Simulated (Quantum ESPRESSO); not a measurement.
## Sr (Strontium): phonons by linear response

How does Sr (Strontium) vibrate, and is this structure a minimum?

Calculated with Quantum ESPRESSO 7.5; DFT LDA, scalar-relativistic, plane waves, PseudoDojo norm-conserving pseudopotentials.

## (1) Starting point

It takes space group Fm-3m (No. 225, cubic). The conventional cell has a = 6.085 Å, b = 6.085 Å, c = 6.085 Å, α = 90.00°, β = 90.00°, γ = 90.00°. Nearest to Sr lie 12 Sr at 4.30 Å.

## (2) A first look

A cheap run with smearing and empty bands tells whether the crystal has a gap, which decides between fixed occupations and smearing later on.

File probe.in:

```
 &control
    calculation='scf',
    prefix='x',
    outdir='./tmp',
    pseudo_dir='./pseudo',
    tprnfor=.true.,
    tstress=.true.,
    verbosity='high',
 /
 &system
    ibrav=0,
    nat=1,
    ntyp=1,
    ecutwfc=75.0,
    occupations='smearing',
    smearing='gaussian',
    degauss=0.01,
 /
 &electrons
    conv_thr=1.0d-07,
    mixing_beta=0.7,
    electron_maxstep=100,
 /
ATOMIC_SPECIES
 Sr     87.6200  Sr.upf
CELL_PARAMETERS angstrom
    -3.042350000    0.000000000    3.042350000
     0.000000000    3.042350000    3.042350000
    -3.042350000    3.042350000    0.000000000
ATOMIC_POSITIONS crystal
 Sr     0.000000000   0.000000000   0.000000000
K_POINTS automatic
 6 6 6 0 0 0
```

Started as:

```console
$ OMP_NUM_THREADS=1 mpirun -n 4 pw.x -nk 4 -in probe.in > probe.out
```

What it wrote:

```text
[banners, grids, parts of the stress and lines that vanish by symmetry left out]
Program PWSCF v.7.5
     Message from routine setup:
     using ibrav=0 with symmetry is DISCOURAGED, use correct ibrav instead
[...]
kinetic-energy cutoff     =      75.0000  Ry
     charge density cutoff     =     300.0000  Ry
     scf convergence threshold =      1.0E-07
[...]
Exchange-correlation= SLA  PW   NOGX NOGC
                           (   1   4   0   0   0   0   0)
[...]
48 Sym. Ops., with inversion, found
[...]
(     0          1          0      )
                  (     0          0          1      )
[...]
(  0.0000000  1.0000000  0.0000000 )
                  ( -0.0000000 -0.0000000  1.0000000 )
[...]
(     1          0         -1      )
                  (     0          0         -1      )
[...]
(  1.0000000 -0.0000000  0.0000000 )
                  ( -0.0000000 -1.0000000 -0.0000000 )
[...]
(     0          1         -1      )
                  (     0          1          0      )
[...]
( -1.0000000  0.0000000  0.0000000 )
                  (  0.0000000  1.0000000 -0.0000000 )
[...]
number of k points=    16  Gaussian smearing, width (Ry)=  0.0100
[...]
End of self-consistent calculation
[...]
the Fermi energy is     4.7532 ev
!    total energy              =     -68.53595462 Ry
[...]
convergence has been achieved in   4 iterations
[...]
atom    1 type  1   force =     0.00000000    0.00000000    0.00000000
[...]
Total force =     0.000000     Total SCF correction =     0.000000
[...]
total   stress  (Ry/bohr**3)                   (kbar)     P=      -15.39
[...]
XML data file, charge density, pseudopotentials, collected wavefunctions

   JOB DONE.
```

Run time: 2.5 s. Hardware: 4 MPI ranks of Intel Xeon Platinum 8488C (Sapphire Rapids), shared host; 8.2 s of CPU time.

Numbers from this step:

```yaml
volume_per_atom: 56.32 Å³
pressure: -1.539 GPa
gap_on_the_k_mesh: 0.09690 eV
```

A gap of 0.097 eV on this mesh is too small to trust, so smearing is kept; the start stands at -1.5 GPa.

## (3) Relaxing the cell and atoms

The relaxation runs at a cutoff a fifth above that of the response, since stress converges more slowly with the basis than frequencies do. Forces and stress are brought to rest with tight thresholds.

File relax.in:

```
 &control
    calculation='vc-relax',
    prefix='x',
    outdir='./tmp',
    pseudo_dir='./pseudo',
    tprnfor=.true.,
    tstress=.true.,
    forc_conv_thr=2.0d-05,
    etot_conv_thr=1.0d-07,
    nstep=40,
 /
 &system
    ibrav=0,
    nat=1,
    ntyp=1,
    ecutwfc=90,
    occupations='smearing',
    smearing='gaussian',
    degauss=0.002,
 /
 &electrons
    conv_thr=1.0d-11,
    mixing_beta=0.7,
    electron_maxstep=100,
 /
 &ions
 /
 &cell
    press_conv_thr=0.2,
 /
ATOMIC_SPECIES
 Sr     87.6200  Sr.upf
CELL_PARAMETERS angstrom
    -3.042350000    0.000000000    3.042350000
     0.000000000    3.042350000    3.042350000
    -3.042350000    3.042350000    0.000000000
ATOMIC_POSITIONS crystal
 Sr     0.000000000   0.000000000   0.000000000
K_POINTS automatic
 10 10 10 0 0 0
```

Started as:

```console
$ OMP_NUM_THREADS=1 mpirun -n 4 pw.x -nk 4 -in relax.in > relax.out
```

What it wrote:

```text
[banners, grids, parts of the stress and lines that vanish by symmetry left out]
[banner, memory and clock lines left out]
Program PWSCF v.7.5

[...]
kinetic-energy cutoff     =      90.0000  Ry
     charge density cutoff     =     360.0000  Ry
     scf convergence threshold =      1.0E-11
[...]
energy convergence thresh.=      1.0E-07
     force convergence thresh. =      2.0E-05
     press convergence thresh. =      2.0E-01
     Exchange-correlation= SLA  PW   NOGX NOGC
                           (   1   4   0   0   0   0   0)
[...]
48 Sym. Ops., with inversion, found
[...]
number of k points=    47  Gaussian smearing, width (Ry)=  0.0020
[...]
End of self-consistent calculation
[...]
the Fermi energy is     4.7952 ev
!    total energy              =     -68.53679397 Ry
[...]
convergence has been achieved in   7 iterations
[...]
atom    1 type  1   force =     0.00000000    0.00000000    0.00000000
     Total force =     0.000000     Total SCF correction =     0.000000
[...]
total   stress  (Ry/bohr**3)                   (kbar)     P=      -16.31
[...]
number of bfgs steps    =   0
[...]
CELL_PARAMETERS (angstrom)
[...]
ATOMIC_POSITIONS (crystal)
Sr               0.0000000000        0.0000000000        0.0000000000
[...]
New effective cutoffs (rho, wfc):  361.51   90.49
[...]
End of self-consistent calculation
[...]
the Fermi energy is     4.8523 ev
!    total energy              =     -68.53713679 Ry
[...]
convergence has been achieved in   5 iterations
[...]
atom    1 type  1   force =     0.00000000    0.00000000    0.00000000
     Total force =     0.000000     Total SCF correction =     0.000000
[...]
total   stress  (Ry/bohr**3)                   (kbar)     P=      -15.68
[...]
number of bfgs steps    =   1
[...]
WARNING: bfgs curvature condition failed, Theta= 0.837
[...]
CELL_PARAMETERS (angstrom)
[...]
ATOMIC_POSITIONS (crystal)
Sr               0.0000000000        0.0000000000        0.0000000000
[...]
New effective cutoffs (rho, wfc):  364.55   91.25
[...]
End of self-consistent calculation
[...]
the Fermi energy is     4.9384 ev
!    total energy              =     -68.53762124 Ry
[...]
convergence has been achieved in   6 iterations
[...]
atom    1 type  1   force =     0.00000000    0.00000000    0.00000000
     Total force =     0.000000     Total SCF correction =     0.000000
[...]
total   stress  (Ry/bohr**3)                   (kbar)     P=      -14.66
[...]
number of bfgs steps    =   2
[...]
CELL_PARAMETERS (angstrom)
[...]
ATOMIC_POSITIONS (crystal)
Sr               0.0000000000        0.0000000000        0.0000000000
[...]
New effective cutoffs (rho, wfc):  369.17   92.41
[...]
End of self-consistent calculation
[...]
the Fermi energy is     5.0678 ev
!    total energy              =     -68.53827686 Ry
[...]
convergence has been achieved in   6 iterations
[...]
atom    1 type  1   force =     0.00000000    0.00000000    0.00000000
     Total force =     0.000000     Total SCF correction =     0.000000
[...]
number of bfgs steps    =   4
[...]
New effective cutoffs (rho, wfc):  387.31   96.95
[...]
the Fermi energy is     5.5761 ev
!    total energy              =     -68.53987329 Ry
[...]
convergence has been achieved in   6 iterations
[...]
atom    1 type  1   force =     0.00000000    0.00000000    0.00000000
     Total force =     0.000000     Total SCF correction =     0.000000
[...]
total   stress  (Ry/bohr**3)                   (kbar)     P=       -5.12
[...]
number of bfgs steps    =   5
[...]
New effective cutoffs (rho, wfc):  398.53   99.76
[...]
the Fermi energy is     5.8962 ev
!    total energy              =     -68.54010529 Ry
[...]
convergence has been achieved in   6 iterations
[...]
atom    1 type  1   force =     0.00000000    0.00000000    0.00000000
     Total force =     0.000000     Total SCF correction =     0.000000
[...]
total   stress  (Ry/bohr**3)                   (kbar)     P=        0.49
[...]
number of bfgs steps    =   6
[...]
New effective cutoffs (rho, wfc):  397.55   99.52
[...]
the Fermi energy is     5.8680 ev
!    total energy              =     -68.54010722 Ry
[...]
convergence has been achieved in   6 iterations
[...]
atom    1 type  1   force =     0.00000000    0.00000000    0.00000000
     Total force =     0.000000     Total SCF correction =     0.000000
[...]
total   stress  (Ry/bohr**3)                   (kbar)     P=       -0.02
[...]
number of bfgs steps    =   7
[...]
CELL_PARAMETERS (angstrom)
[...]
ATOMIC_POSITIONS (crystal)
Sr               0.0000000000        0.0000000000        0.0000000000
[...]
New effective cutoffs (rho, wfc):  397.59   99.53
[...]
End of self-consistent calculation
[...]
the Fermi energy is     5.8692 ev
!    total energy              =     -68.54010723 Ry
[...]
convergence has been achieved in   3 iterations
[...]
atom    1 type  1   force =     0.00000000    0.00000000    0.00000000
     Total force =     0.000000     Total SCF correction =     0.000000
[...]
total   stress  (Ry/bohr**3)                   (kbar)     P=       -0.00
[...]
bfgs converged in   9 scf cycles and   8 bfgs steps
[...]
End of BFGS Geometry Optimization
     Final enthalpy           =     -68.5401072250 Ry
     File ./tmp/x.bfgs deleted, as requested
[...]
CELL_PARAMETERS (angstrom)
[...]
ATOMIC_POSITIONS (crystal)
Sr               0.0000000000        0.0000000000        0.0000000000
[...]
Final scf calculation at the relaxed structure.
[...]
kinetic-energy cutoff     =      90.0000  Ry
     charge density cutoff     =     360.0000  Ry
     scf convergence threshold =      1.0E-13
[...]
press convergence thresh. =      2.0E-01
     Exchange-correlation= SLA  PW   NOGX NOGC
                           (   1   4   0   0   0   0   0)
[...]
48 Sym. Ops., with inversion, found
[...]
number of k points=    47  Gaussian smearing, width (Ry)=  0.0020
[...]
c_bands:  1 eigenvalues not converged
     c_bands:  2 eigenvalues not converged
     c_bands:  1 eigenvalues not converged
     c_bands:  3 eigenvalues not converged
     c_bands:  1 eigenvalues not converged
     c_bands:  1 eigenvalues not converged
     c_bands:  1 eigenvalues not converged
[...]
End of self-consistent calculation
[...]
the Fermi energy is     5.8692 ev
!    total energy              =     -68.54010601 Ry
[...]
convergence has been achieved in   8 iterations
[...]
atom    1 type  1   force =     0.00000000    0.00000000    0.00000000
     Total force =     0.000000     Total SCF correction =     0.000000
[...]
total   stress  (Ry/bohr**3)                   (kbar)     P=       -0.01
[...]
XML data file, charge density, pseudopotentials, collected wavefunctions
```

Elapsed: 47 s, on 4 MPI ranks.

The steps of the relaxation:

```csv
step,energy less that of the first step (eV),largest force (eV/Å),pressure (GPa),volume (Å³)
1,0.0000,0.0000,-1.63,56.32
2,-0.0047,0.0000,-1.57,55.85
3,-0.0113,0.0000,-1.47,55.16
4,-0.0202,0.0000,-1.30,54.12
5,-0.0312,0.0000,-1.01,52.60
6,-0.0419,0.0000,-0.51,50.37
7,-0.0451,0.0000,0.05,48.25
8,-0.0451,0.0000,0.00,48.43
9,-0.0451,0.0000,0.00,48.43
10,-0.0451,0.0000,0.00,48.43
```

```csv
"conventional cell, symmetrised",before,after,change
a (Å),6.085,5.786,-4.9 %
b (Å),6.085,5.786,-4.9 %
c (Å),6.085,5.786,-4.9 %
volume (Å³/atom),56.32,48.43,-14.0 %
```

The relaxed structure:

```
Sr
1.0
    -2.89300    0.00000    2.89300
     0.00000    2.89300    2.89300
    -2.89300    2.89300    0.00000
Sr
1
Cartesian
  0.0000 0.0000 0.0000
```

The last row of the table of steps is pw.x's closing run on a basis chosen anew for the final cell, so its energy can jump.

This step gave:

```
volume per atom   : 48.43 Å³
pressure          : -0.001 GPa
gap on the k-mesh : 0.01430 eV
```

The volume changes by -14.0 % from the cell with which this run began.

## (4) Ground state

The response is built on this ground state, so it is converged far tighter than an energy would need. Smearing stays on, as the first look found no gap above 0.3 eV.

File scf.in:

```
 &control
    calculation='scf',
    prefix='x',
    outdir='./tmp',
    pseudo_dir='./pseudo',
    tprnfor=.true.,
    tstress=.true.,
 /
 &system
    ibrav=0,
    nat=1,
    ntyp=1,
    ecutwfc=75.0,
    occupations='smearing',
    smearing='gaussian',
    degauss=0.002,
 /
 &electrons
    conv_thr=1.0d-12,
    mixing_beta=0.7,
    electron_maxstep=100,
 /
ATOMIC_SPECIES
 Sr     87.6200  Sr.upf
CELL_PARAMETERS angstrom
    -2.893004118    0.000000000    2.893004118
     0.000000000    2.893004118    2.893004118
    -2.893004118    2.893004118    0.000000000
ATOMIC_POSITIONS crystal
 Sr     0.000000000   0.000000000   0.000000000
K_POINTS automatic
 12 12 12 0 0 0
```

Started as:

```console
$ OMP_NUM_THREADS=1 mpirun -n 4 pw.x -nk 4 -in scf.in > scf.out
```

What it wrote:

```text
[banners, grids, parts of the stress and lines that vanish by symmetry left out]
[banner, memory and clock lines left out]
Program PWSCF v.7.5

[...]
kinetic-energy cutoff     =      75.0000  Ry
     charge density cutoff     =     300.0000  Ry
     scf convergence threshold =      1.0E-12
[...]
Exchange-correlation= SLA  PW   NOGX NOGC
                           (   1   4   0   0   0   0   0)
[...]
48 Sym. Ops., with inversion, found
[...]
number of k points=    72  Gaussian smearing, width (Ry)=  0.0020
[...]
End of self-consistent calculation
[...]
the Fermi energy is     5.8719 ev
!    total energy              =     -68.54012752 Ry
[...]
convergence has been achieved in   8 iterations
[...]
atom    1 type  1   force =     0.00000000    0.00000000    0.00000000
     Total force =     0.000000     Total SCF correction =     0.000000
[...]
total   stress  (Ry/bohr**3)                   (kbar)     P=        0.44
[...]
XML data file, charge density, pseudopotentials, collected wavefunctions
```

The job ended after 8.2 s (4 MPI ranks; 32 s of CPU time).

Read from the output:

- pressure: 0.04400 GPa
- gap on the k-mesh: 0.05170 eV

The cell stands at 0.044 GPa, close enough for phonons.

(Part 1 of 3 ends here.)

[Host names and launcher messages were left out of these logs when they were recorded.]

[Logs are printed without paths, hosts, clocks, repeated set-up lines and the standing remarks that a program may print on its own settings, such as how far it seeks lower states.]

[Hosts, paths, dates, database ids (printed as entryN), source tags and the programs' standing remarks are cut or masked in the printed files.]
